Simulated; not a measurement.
# Phonon-limited resistivity of AlAu in the L11 ordering, part 4 of 5

Each step names its level of theory.

So far, coupling constant λ: step 5 (resistivity: q 2×2×2, k 6×6×6, scattering 12×12×12) 0.567. Also resistivity at 300 K (μΩ cm): step 5 8.91. The relaxed cell has a = 3.162, c = 12.045 Å (conventional setting).

The structure was built from a prototype and need not be the compound's stable phase.

### 6. Resistivity: q 3×3×3, k 9×9×9, scattering 12×12×12

Level of this step: DFT PBE, scalar-relativistic, plane waves, PAW.

The next rung changes the q mesh, which sets the reach of the force constants and couplings; the k mesh of the density and its response.

Contents of input.yaml:

```yaml
crystal:
  lattice:
    - [3.8088469619, 1.5727054072, 1.5727054072]
    - [1.5727054072, 3.8088469619, 1.5727054072]
    - [1.5727054072, 1.5727054072, 3.8088469619]
  atoms:
    - { symbol: Al, position: [0.0, 0.0, 0.0] }
    - { symbol: Au, position: [0.5, 0.5, 0.5] }
kpoints:
  mp_grid: { grid: [9, 9, 9] }
hamiltonian:
  xc: pbe
scf:
  occupations: { method: methfessel_paxton, width: 0.2 }
output:
  eigenvalues: true
phonons:
  method: dfpt
  qmesh: [3, 3, 3]
  temperatures: { t_max: 1000, t_step: 50 }
  qpath:
    path:
      - [[0.0, 0.0, 0.0], [0.5, 0.5, 0.5], [0.79886853, 0.20113147, 0.5]]
      - [[0.5, -0.20113147, 0.20113147], [0.5, 0.0, 0.0], [0.0, 0.0, 0.0], [0.35056573, -0.35056573, 0.0]]
      - [[0.64943427, 0.0, 0.35056573], [0.5, 0.0, 0.5], [0.0, 0.0, 0.0]]
    npoints: 10
  electrical_resistivity:
    mesh: [12, 12, 12]
    temperatures: [20.0, 50.0, 77.0, 100.0, 150.0, 200.0, 300.0, 400.0, 600.0, 800.0]
```

The run is started by

```
dft run input.yaml --threads 4 --pin off --max-ram 8192MiB --backend cpu --events-out ev --progress --plain --runs-dir out
```

Numbers of over 12 decimals in the logs are rounded to 6 here.

Output:

```text
[the first part of the log is left out]
  E_vxc        = -305.304079  (∫ρ·V_xc dr)
  E_paw        = -10172.728749  (= ΣΔE_a)
  E_vpaw       = -363.799459  (= ΣTr[D̂ρ^β])
  E_aug_tail   = 0.001418  (compensation charges beyond the density's cutoff)
  E_ewald      = -2470.822915
  E_smearing   = -0.001376  (= −TS)
  E_closure    = -0.000000  (closes the sum)
  Σ components = -13687.423445   (vs F -13687.423445, Δ=0.00e0)
--- Band table (eV; the first three rows and the last of 85) ---
  k-point 0: bands = ["-92.2502", "-43.7769", "-43.5928", "-43.5928", "3.4779", "7.7636", "9.0346", "9.0346", "9.6050", "9.6050", "12.9407", "16.9114", "22.3998", "22.3998", "25.6634"]
  k-point 1: bands = ["-92.2500", "-43.7762", "-43.5991", "-43.5944", "3.7605", "7.9128", "8.9061", "9.1870", "9.3092", "9.5586", "13.3615", "17.1369", "20.7104", "22.0574", "24.0821"]
  k-point 2: bands = ["-92.2495", "-43.7745", "-43.6151", "-43.5986", "4.5742", "8.1088", "8.7162", "8.8961", "9.3625", "9.6839", "14.0686", "17.9209", "17.9450", "21.5382", "22.6181"]
  k-point 84: bands = ["-92.2500", "-43.7770", "-43.5991", "-43.5945", "6.0439", "6.3356", "8.8998", "9.0007", "9.1450", "9.6845", "9.7786", "20.6226", "21.9555", "22.5649", "25.0190"]
--- Phonons (Γ-DFPT): 2 representative perturbations + reference (Σ response iterations 8) ---
  ASR residual: 7.868e-6 → 0.000e0 eV/Å²; symmetrization residual: 3.213e-7 eV/Å²
  ASR residual per site (eV/Å²): 7.87e-6 3.67e-6
  Γ frequencies (cm⁻¹): 0.00 0.00 0.00 139.52 139.52 227.92
--- Phonons (arbitrary-q DFPT): 6 irreducible q on the 3×3×3 mesh ---
  q = [0.0000, 0.0000, 0.0000] (star 1, of the zone-centre solve; hermiticity 2.43e-7, symmetrization 2.41e-12): -0.00 -0.00 0.00 139.52 139.52 227.92
  q = [0.0000, 0.0000, 0.3333] (star 6, 4 solved perturbations in 2268 linear systems a pass and spin channel, the states on 729 of 729 k-point pairs; hermiticity 4.60e-8, symmetrization 1.12e-12): 46.30 62.70 87.78 152.53 194.59 256.08
  q = [0.0000, 0.3333, 0.3333] (star 6, 4 solved perturbations in 2268 linear systems a pass and spin channel, the states on 729 of 729 k-point pairs; hermiticity 6.61e-8, symmetrization 8.11e-13): 40.14 44.49 73.68 149.42 192.26 247.68
  q = [0.0000, 0.3333, -0.3333] (star 6, 4 solved perturbations in 2196 linear systems a pass and spin channel, the states on 729 of 729 k-point pairs; hermiticity 9.23e-8, symmetrization 5.00e-13): 52.42 63.79 76.24 193.34 199.46 249.91
  q = [0.3333, 0.3333, 0.3333] (star 2, 2 solved perturbations on 405 of 729 k-point pairs; hermiticity 5.30e-8, symmetrization 8.67e-13): 45.88 45.88 83.45 148.00 148.00 282.97
  q = [0.3333, 0.3333, -0.3333] (star 6, 4 solved perturbations in 2268 linear systems a pass and spin channel, the states on 729 of 729 k-point pairs; hermiticity 8.11e-8, symmetrization 4.84e-13): 46.28 54.08 74.62 155.45 200.60 263.97
  sum rule: each row above includes the acoustic sum rule's correction from the zone centre's row sums; it moved no ω² by more than (0.43 cm⁻¹)²
  mesh force constants: q→R imaginary residual 0.00e0; ASR residual 7.868e-6 → 0.000e0 eV/Å²; symmetrization residual 3.553e-15 eV/Å²
  interpolated dispersion: 73 rows × 6 modes
  density of states and harmonic sums: on the 24×24×24 q-mesh, interpolated from the force constants of a 3×3×3 supercell (no non-analytic term)
  largest difference from the sums on the solved wave vectors: F 3.30e-2 eV, S 4.26e-5 and C_V 9.56e-6 eV/K
  zero-point energy: 0.048552 eV/cell   skipped modes (ω ≤ 0): 3   left out of the sums: 3.62e-5 of the cell's modes: C_V's classical limit lies that fraction below 3 k_B per atom; for a crystal, a wire or a layer, F and S can be off by more, and a phonons.interpolated_qmesh denser along its periods is the remedy for the sampling
Error: SIGTERM received: electrical resistivity: cancelled by the caller after 1408 completed wavevectors of the electron–phonon scattering
the run failed on this as well: cancelled with checks, solves or products behind the SCF's last iteration cut short or not begun: the result was reported, with what was finished by then. Run again (if it sets checkpoint.write, name a new directory there), the deck makes that work
The harmonic force constants that this run solved are whole in <dir>
```

The job ended after 8.9 min (4 threads of Arm Neoverse V2, shared host; peak memory 3.6 GiB).

The run was cut off at its time limit.

The program's message: “electrical resistivity: cancelled by the caller after 1408 completed wavevectors of the electron–phonon scattering”

The run did not finish in the time allowed, so it gives no couplings or resistivity.

### 7. Resistivity, another input

A very wide smearing makes the SCF cycle and the k sums easy.

input.yaml, the sections that differ from step 6:

```yaml
kpoints:
  mp_grid: { grid: [6, 6, 6] }
scf:
  occupations: { method: fermi_dirac, width: 1.0 }
  max_iter: 80
phonons:
  method: dfpt
  qmesh: [2, 2, 2]
  temperatures: { t_max: 1000, t_step: 50 }
  qpath:
    path:
      - [[0.0, 0.0, 0.0], [0.5, 0.5, 0.5], [0.79886853, 0.20113147, 0.5]]
      - [[0.5, -0.20113147, 0.20113147], [0.5, 0.0, 0.0], [0.0, 0.0, 0.0], [0.35056573, -0.35056573, 0.0]]
      - [[0.64943427, 0.0, 0.35056573], [0.5, 0.0, 0.5], [0.0, 0.0, 0.0]]
    npoints: 10
  electrical_resistivity:
    mesh: [12, 12, 12]
    temperatures: [20.0, 50.0, 77.0, 100.0, 150.0, 200.0, 300.0, 400.0, 600.0, 800.0]
  electron_occupations: "off"
# crystal, hamiltonian, output: as in step 6
```

Output:

```text
band count auto-derived: 20 (N_el = 22.0; filled up to band 11; 15 by the electrons, moments and atoms)
[...]
Crystal: 2 atoms, lattice volume = 34.774 Å³
Basis set: ecut = 420 eV, 673 PW (Γ), exchange–correlation on 60×60×60 points (8 copies of the dense FFT grid, shifted against one another)
Bands: 20, of which v1, the nominal top of the filled ones, is band 11 counted from 1 (10 counted from 0)
Symmetry: 12 space group operations
k-points: 32 of 216
[...]
SCF iter   1: F=—  HF=-13688.647561 eV  |F-HF|=—  |Δ(HF+E_count)|=         —  Δρ=6.54e-3  dr2=2.58e-2  ethr=1.77e-3  ⟨swp⟩=4.9  Hψ=2751  notcnv=0
[...]
SCF iter   9: F=-13688.641846 eV  HF=-13688.641846 eV  |F-HF|=3.64e-12  |Δ(HF+E_count)|=  5.46e-12  Δρ=5.51e-8  dr2=1.70e-12  ethr=1.00e-12  ⟨swp⟩=5.0  Hψ=2187  notcnv=0
SCF 1 converged in 9 iterations: F = -13688.641846 eV  dr2 = 1.70e-12
[...]
SCF iter   2: F=-13688.641846 eV  HF=-13688.641846 eV  |F-HF|=3.64e-12  |Δ(HF+E_count)|=   7.30e-7  Δρ=1.22e-7  dr2=6.91e-12  ethr=1.00e-12  ⟨swp⟩=5.7  Hψ=2166  notcnv=0
SCF 2 converged in 2 iterations: F = -13688.641846 eV  dr2 = 6.91e-12
[...]
SCF iter   1: F=—  HF=-13688.647561 eV  |F-HF|=—  |Δ(HF+E_count)|=         —  Δρ=6.54e-3  dr2=2.58e-2  ethr=1.77e-3  ⟨swp⟩=4.9  Hψ=2751  notcnv=0
[...]
SCF iter   9: F=-13688.641846 eV  HF=-13688.641846 eV  |F-HF|=3.64e-12  |Δ(HF+E_count)|=  5.46e-12  Δρ=5.56e-8  dr2=1.76e-12  ethr=1.00e-12  ⟨swp⟩=2.0  Hψ=1130  notcnv=0
SCF 3 converged in 9 iterations: F = -13688.641846 eV  dr2 = 1.76e-12
[...]
SCF converged after 9 iterations
Free energy (F): -13688.641846 eV
[...]
Internal energy: -13686.048721 eV  (E = F + TS)
E sigma→0 (E₀):  -13687.345283 eV
Entropy (-TS):   -2.593125 eV (-1296.562 meV/atom)
Fermi energy:    14.073828 eV
[...]
--- Band table (eV; the first three rows and the last of 32) ---
  k-point 0: bands = [... 7 lower, 8.8528, 9.4443, 9.4443, 12.9541, 16.8772, 22.4676, 22.4676, 25.6350, ... 5 higher]
  k-point 1: bands = [... 7 lower, 8.9160, 9.1629, 9.3697, 13.7278, 17.4250, 19.3553, 21.8403, 23.3611, ... 5 higher]
  k-point 2: bands = [... 7 lower, 9.0821, 9.0948, 10.0313, 14.0132, 15.9962, 19.3277, 20.7971, 21.2838, ... 5 higher]
  k-point 31: bands = [... 7 lower, 8.8193, 8.8365, 9.5530, 9.5530, 22.4467, 23.4018, 23.4018, 24.0542, ... 5 higher]
[...]
ASR residual: 8.796e-4 → 0.000e0 eV/Å²; symmetrization residual: 3.129e-8 eV/Å²
  ASR residual per site (eV/Å²): 1.51e-4 8.80e-4
  Γ frequencies (cm⁻¹): 0.00 0.00 0.00 144.51 144.51 248.36
--- Phonons (arbitrary-q DFPT): 4 irreducible q on the 2×2×2 mesh ---
[...]
interpolated dispersion: 73 rows × 6 modes
[...]
--- Electrical resistivity: potentials and phonons of a 2×2×2 supercell ---
[...]
at the Fermi level of each mesh (of a tensor a third of its trace):
[...]
12×12×12                     0.3522              8.7614    0.5655    0.5720          10.631
          6×6×6                     0.3371              8.1989    0.5518    0.5750          10.755
          3×3×3                     0.5184              6.9003    0.7251    0.8369           9.877
  resistivity on the deck's mesh, µΩ·cm:
[...]
20.00     1.0735e-1              no     1.0735e-1     1.0735e-1     1.0735e-1       1.5084e-1         1.0668e-1
     50.00     8.2932e-1              no     8.2932e-1     8.2932e-1     8.2932e-1       9.0109e-1         7.6472e-1
     77.00      1.6234e0              no      1.6234e0      1.6234e0      1.6234e0        1.7140e0          1.5220e0
    100.00      2.3565e0              no      2.3565e0      2.3565e0      2.3565e0        2.4540e0          2.2418e0
    150.00      3.9766e0              no      3.9766e0      3.9766e0      3.9766e0        4.0815e0          3.8530e0
    200.00      5.5663e0              no      5.5663e0      5.5663e0      5.5663e0        5.6846e0          5.4360e0
    300.00      8.6667e0              no      8.6667e0      8.6667e0      8.6667e0        8.8258e0          8.5137e0
    400.00      1.1718e1              no      1.1718e1      1.1718e1      1.1718e1        1.1925e1          1.1534e1
    600.00      1.7782e1              no      1.7782e1      1.7782e1      1.7782e1        1.8091e1          1.7527e1
    800.00      2.3860e1              no      2.3860e1      2.3860e1      2.3860e1        2.4273e1          2.3525e1
[...]
vibrations of 8 cells: unjudged by the run; compare a larger repeat
[...]
```

It took 56 s on 4 threads; peak memory 0.64 GiB.

The run finished. A setting was moved off its sound value on purpose, so it serves as a test and not as the result.

The fault put into the input: a smearing of electronvolts (smear = ["fd", 1.0]).

The input has a smearing of electronvolts; the first mend is to use a width of one or two tenths of an eV.

### 8. Couplings at the supercell's wavevectors: RPBE at the same cell

Displaced supercells give the couplings at their own wavevectors under any functional, without linear response.

This step: DFT RPBE, scalar-relativistic, plane waves, PAW.

input.yaml, the sections that differ from step 7:

```yaml
kpoints:
  mp_grid: { grid: [10, 10, 10] }
hamiltonian:
  xc: rpbe
scf:
  occupations: { method: methfessel_paxton, width: 0.2 }
phonons:
  method: fd
  supercell: [2, 2, 2]
  temperatures: { t_max: 1000, t_step: 50 }
  qpath:
    path:
      - [[0.0, 0.0, 0.0], [0.5, 0.5, 0.5], [0.79886853, 0.20113147, 0.5]]
      - [[0.5, -0.20113147, 0.20113147], [0.5, 0.0, 0.0], [0.0, 0.0, 0.0], [0.35056573, -0.35056573, 0.0]]
      - [[0.64943427, 0.0, 0.35056573], [0.5, 0.0, 0.5], [0.0, 0.0, 0.0]]
    npoints: 10
  commensurate_couplings: { mesh: [12, 12, 12] }
# crystal, output: as in step 7
```

Output:

```text
[...]
Crystal: 16 atoms, lattice volume = 278.189 Å³
Basis set: ecut = 420 eV, 5433 PW (Γ), exchange–correlation on 120×120×120 points (8 copies of the dense FFT grid, shifted against one another)
Bands: 120, of which v1, the nominal top of the filled ones, is band 88 counted from 1 (87 counted from 0)
Symmetry: 96 space group operations
k-points: 19 of 125
[...]
SCF iter   1: F=—  HF=-109635.924693 eV  |F-HF|=—  |Δ(HF+E_count)|=         —  Δρ=4.11e-8  dr2=3.93e-12  ethr=1.00e-12  ⟨swp⟩=3.0  Hψ=5548  notcnv=0
[...]
SCF iter   2: F=-109635.924693 eV  HF=-109635.924693 eV  |F-HF|=5.82e-11  |Δ(HF+E_count)|=  1.46e-11  S|Δr|=    0.00e0  Δρ=2.57e-8  dr2=1.73e-12  ethr=1.00e-12  ⟨swp⟩=2.4  Hψ=4205  notcnv=0
SCF 1 converged in 2 iterations: F = -109635.924693 eV  dr2 = 1.73e-12
[...]
Crystal: 2 atoms, lattice volume = 34.774 Å³
Basis set: ecut = 420 eV, 673 PW (Γ), exchange–correlation on 60×60×60 points (8 copies of the dense FFT grid, shifted against one another)
Bands: 15, of which v1, the nominal top of the filled ones, is band 11 counted from 1 (10 counted from 0)
Symmetry: 12 space group operations
k-points: 116 of 1000
[...]
SCF iter   1: F=—  HF=-13704.492905 eV  |F-HF|=—  |Δ(HF+E_count)|=         —  Δρ=4.38e-3  dr2=1.14e-2  ethr=1.77e-3  ⟨swp⟩=4.2  Hψ=7865  notcnv=0
[...]
SCF iter   9: F=-13704.490587 eV  HF=-13704.490587 eV  |F-HF|=5.46e-12  |Δ(HF+E_count)|=  1.27e-11  S|Δr|=    0.00e0  Δρ=4.57e-8  dr2=9.82e-13  ethr=1.00e-12  ⟨swp⟩=2.0  Hψ=3481  notcnv=0
SCF 2 converged in 9 iterations: F = -13704.490587 eV  dr2 = 9.82e-13
[...]
SCF iter   2: F=-13704.490587 eV  HF=-13704.490587 eV  |F-HF|=2.18e-11  |Δ(HF+E_count)|=   3.56e-6  S|Δr|=    0.00e0  Δρ=5.89e-7  dr2=1.13e-10  ethr=2.86e-12  ⟨swp⟩=5.0  Hψ=6505  notcnv=0
SCF 3 converged in 2 iterations: F = -13704.490587 eV  dr2 = 1.13e-10
[...]
Symmetry: 2 space group operations
k-points: 39 of 125 (time reversal used)
[...]
SCF iter   8: F=-109635.924680 eV  HF=-109635.924680 eV  |F-HF|=0.00e0  |Δ(HF+E_count)|=    0.00e0  S|Δr|=    0.00e0  Δρ=2.36e-8  dr2=3.00e-12  ethr=1.00e-12  ⟨swp⟩=5.0  Hψ=17356  notcnv=0
SCF 4 converged in 8 iterations: F = -109635.924680 eV  dr2 = 3.00e-12
[...]
SCF iter   7: F=-109635.924679 eV  HF=-109635.924679 eV  |F-HF|=1.46e-11  |Δ(HF+E_count)|=  1.46e-11  S|Δr|=    0.00e0  Δρ=3.59e-8  dr2=3.69e-12  ethr=1.00e-12  ⟨swp⟩=4.0  Hψ=17764  notcnv=0
SCF 5 converged in 7 iterations: F = -109635.924679 eV  dr2 = 3.69e-12
[...]
SCF converged after 2 iterations
[...]
Free energy (F): -109635.924693 eV
[...]
Internal energy: -109635.930122 eV  (E = F + TS)
E sigma→0 (E₀):  -109635.926051 eV
Entropy (-TS):   0.005429 eV (0.339 meV/atom)
Fermi energy:    14.078104 eV
[...]
--- Band table (eV; the first three rows and the last of 19) ---
  k-point 0: bands = [... 84 lower, 13.0495, 13.1066, 13.1066, 13.1066, 13.1131, 13.1131, 13.1131, 16.2975, ... 28 higher]
  k-point 1: bands = [... 84 lower, 12.9002, 12.9002, 13.3377, 13.4008, 14.2110, 14.2110, 14.4359, 15.7707, ... 28 higher]
  k-point 2: bands = [... 84 lower, 13.4685, 13.4685, 14.0610, 14.3434, 14.9389, 14.9389, 15.0788, 15.0788, ... 28 higher]
  k-point 18: bands = [... 84 lower, 12.5433, 13.1898, 13.1898, 13.3162, 13.3162, 13.4470, 13.7115, 15.0150, ... 28 higher]
--- Phonons: 2 displaced members + reference (amplitude 0.0025 Å, Σ member SCF iterations 15) ---
  symmetry images taken by strict's conditions (phonons.symmetry_images: auto; settled by the electron–phonon couplings asked for (phonons.commensurate_couplings))
  ASR residual: 6.029e-5 → 0.000e0 eV/Å²; symmetrization residual: 5.062e-5 eV/Å²
  largest component of a force at the reference: 3.9e-28 eV/Å
  ASR residual per site (eV/Å²): 1.65e-5 6.03e-5
  Γ frequencies (cm⁻¹): 0.00 0.00 0.00 143.63 143.63 237.37
[...]
--- Electron–phonon couplings at the supercell's wavevectors ---
  state of the undisplaced supercell: not shown to be the lowest
  width 0.149 eV: 0.3160 states/eV per spin and cell of the deck; 1.7 effective pairs of levels carry the sum of the wavevector with the fewest (too few for a mean over the Fermi surface: type a denser kpoints.mp_grid, or phonons.commensurate_couplings.mesh where the run serves it)
[...]
the sum of the mean-square elements of a wavevector's modes changes by up to 319 % from one width to the next
  largest symmetry spillage (the part of a state that a symmetry operation carries out of the states read, times the state's relative weight): 2.7e-15; largest part of a state at the Fermi level at other wavevectors: 2.8e-15; largest part that the displaced supercells' bands leave out of one (if empty, times its weight): 1.1e-6; largest element of a rigid motion over the largest of one site's: 3.1e-16
--- Electron–phonon couplings at the supercell's wavevectors, on the mesh [12, 12, 12] ---
  state of the deck's cell: not shown to be the lowest (behind its own solve no lower one is searched for)
  the Fermi level of this mesh's own levels, counted from the SCF's: -0.0350 eV
[...]
```

The job ended after 64 s (4 threads; peak memory 1.7 GiB; 4.1 min of CPU time).

Numbers from this step:

```yaml
zero_point_energy: 0.05048 eV/cell
highest_frequency_solved_or_plainly_interpolated: 286.3 cm⁻¹
debye_temperature_second_moment: 292 K
```

At the supercell's wavevectors; few wavevectors, no converged lambda. Couplings at the supercell's wavevectors:

| channel | q1 | q2 | q3 | star | mode | omega (meV) | lambda, width 0.149 eV | lambda, width 0.298 eV | <D²> (eV/Å)², width 0.149 eV | <D²> (eV/Å)², width 0.298 eV |
| --- | --- | --- | --- | --- | --- | --- | --- | --- | --- | --- |
| 1 | 0 | 0 | 0 | 1 | 4 | 17.81 | 0.005454 | 0.007093 | 0.004588 | 0.01127 |
| 1 | 0 | 0 | 0 | 1 | 5 | 17.81 | 0.005454 | 0.007093 | 0.004588 | 0.01127 |
| 1 | 0 | 0 | 0 | 1 | 6 | 29.43 | 0.007373 | 0.01999 | 0.01694 | 0.0868 |
| 1 | 0 | 0 | 0.5 | 3 | 1 | 7.409 | 0.02045 | 0.08971 | 0.1452 | 0.7414 |
| 1 | 0 | 0 | 0.5 | 3 | 2 | 9.054 | 0.02272 | 0.04322 | 0.2409 | 0.5334 |
| 1 | 0 | 0 | 0.5 | 3 | 3 | 12.51 | 0.04485 | 0.0313 | 0.9086 | 0.7378 |
| 1 | 0 | 0 | 0.5 | 3 | 4 | 19.73 | 0.1514 | 0.07756 | 1.044 | 0.6227 |
| 1 | 0 | 0 | 0.5 | 3 | 5 | 27.46 | 0.04342 | 0.1389 | 0.5801 | 2.159 |
| 1 | 0 | 0 | 0.5 | 3 | 6 | 33.05 | 0.02671 | 0.03292 | 0.5173 | 0.7418 |
| 1 | 0 | 0.5 | 0.5 | 3 | 1 | 5.824 | 0.3805 | 0.1211 | 0.7434 | 0.4125 |
| 1 | 0 | 0.5 | 0.5 | 3 | 2 | 6.537 | 0.02342 | 0.034 | 0.06512 | 0.1648 |
| 1 | 0 | 0.5 | 0.5 | 3 | 3 | 7.622 | 9.72e-4 | 0.006093 | 0.003467 | 0.03786 |
| 1 | 0 | 0.5 | 0.5 | 3 | 4 | 19.56 | 0.2039 | 0.07139 | 1.141 | 0.6963 |
| 1 | 0 | 0.5 | 0.5 | 3 | 5 | 28.24 | 0.03805 | 0.0618 | 0.421 | 1.192 |
| 1 | 0 | 0.5 | 0.5 | 3 | 6 | 31.34 | 0.00163 | 0.003968 | 0.02366 | 0.1004 |
| 1 | 0.5 | 0.5 | 0.5 | 1 | 1 | 7.029 | 0.158 | 0.111 | 0.2657 | 0.3403 |
| 1 | 0.5 | 0.5 | 0.5 | 1 | 2 | 7.029 | 0.158 | 0.111 | 0.2657 | 0.3403 |
| 1 | 0.5 | 0.5 | 0.5 | 1 | 3 | 11.47 | 0.08802 | 0.04528 | 0.394 | 0.3695 |
| 1 | 0.5 | 0.5 | 0.5 | 1 | 4 | 19.14 | 0.02013 | 0.01527 | 0.0344 | 0.04757 |
| 1 | 0.5 | 0.5 | 0.5 | 1 | 5 | 19.14 | 0.02013 | 0.01527 | 0.0344 | 0.04757 |
| 1 | 0.5 | 0.5 | 0.5 | 1 | 6 | 35.5 | 0.4837 | 0.163 | 2.843 | 1.747 |

At the supercell's wavevectors; few wavevectors, no converged lambda. The same on a denser k mesh:

| channel | q1 | q2 | q3 | star | mode | omega (meV) | lambda, width 0.149 eV | lambda, width 0.298 eV | <D²> (eV/Å)², width 0.149 eV | <D²> (eV/Å)², width 0.298 eV |
| --- | --- | --- | --- | --- | --- | --- | --- | --- | --- | --- |
| 1 | 0 | 0 | 0 | 1 | 4 | 17.81 | 3.86e-5 | 0.002623 | 3.38e-5 | 0.004402 |
| 1 | 0 | 0 | 0 | 1 | 5 | 17.81 | 3.86e-5 | 0.002623 | 3.38e-5 | 0.004402 |
| 1 | 0 | 0 | 0 | 1 | 6 | 29.43 | 2.41e-4 | 0.01529 | 5.75e-4 | 0.07007 |
| 1 | 0 | 0 | 0.5 | 3 | 1 | 7.409 | 0.02695 | 0.106 | 0.2938 | 0.7848 |
| 1 | 0 | 0 | 0.5 | 3 | 2 | 9.054 | 0.06085 | 0.05958 | 0.9904 | 0.6585 |
| 1 | 0 | 0 | 0.5 | 3 | 3 | 12.51 | 0.02966 | 0.0328 | 0.9224 | 0.6924 |
| 1 | 0 | 0 | 0.5 | 3 | 4 | 19.73 | 0.017 | 0.05025 | 0.1801 | 0.3614 |
| 1 | 0 | 0 | 0.5 | 3 | 5 | 27.46 | 0.1143 | 0.2421 | 2.343 | 3.371 |
| 1 | 0 | 0 | 0.5 | 3 | 6 | 33.05 | 0.02039 | 0.0396 | 0.6059 | 0.7992 |
| 1 | 0 | 0.5 | 0.5 | 3 | 1 | 5.824 | 0.1857 | 0.1317 | 0.2828 | 0.3011 |
| 1 | 0 | 0.5 | 0.5 | 3 | 2 | 6.537 | 0.02139 | 0.04581 | 0.04634 | 0.149 |
| 1 | 0 | 0.5 | 0.5 | 3 | 3 | 7.622 | 0.01481 | 0.02299 | 0.04115 | 0.09592 |
| 1 | 0 | 0.5 | 0.5 | 3 | 4 | 19.56 | 0.1755 | 0.07 | 0.7653 | 0.4584 |
| 1 | 0 | 0.5 | 0.5 | 3 | 5 | 28.24 | 0.07309 | 0.101 | 0.6302 | 1.308 |
| 1 | 0 | 0.5 | 0.5 | 3 | 6 | 31.34 | 0.008094 | 0.01277 | 0.09156 | 0.217 |
| 1 | 0.5 | 0.5 | 0.5 | 1 | 1 | 7.029 | 0.105 | 0.1167 | 0.3644 | 0.4827 |
| 1 | 0.5 | 0.5 | 0.5 | 1 | 2 | 7.029 | 0.105 | 0.1167 | 0.3644 | 0.4827 |
| 1 | 0.5 | 0.5 | 0.5 | 1 | 3 | 11.47 | 0.06388 | 0.02817 | 0.5898 | 0.3101 |
| 1 | 0.5 | 0.5 | 0.5 | 1 | 4 | 19.14 | 0.004112 | 0.005882 | 0.01449 | 0.02472 |
| 1 | 0.5 | 0.5 | 0.5 | 1 | 5 | 19.14 | 0.004112 | 0.005882 | 0.01449 | 0.02472 |
| 1 | 0.5 | 0.5 | 0.5 | 1 | 6 | 35.5 | 0.08246 | 0.06405 | 0.9994 | 0.9257 |

Among the solved wavevectors the lowest mode, translations apart, is 47 cm⁻¹, so these are real on this k mesh.

[end of part 4 of 5]

[Logs are printed without paths, hosts, clocks, repeated set-up lines and the standing remarks that a program may print on its own settings, such as how far it seeks lower states.]

[Hosts, paths, dates, database ids (printed as entryN), source tags and the programs' standing remarks are cut or masked in the printed files.]
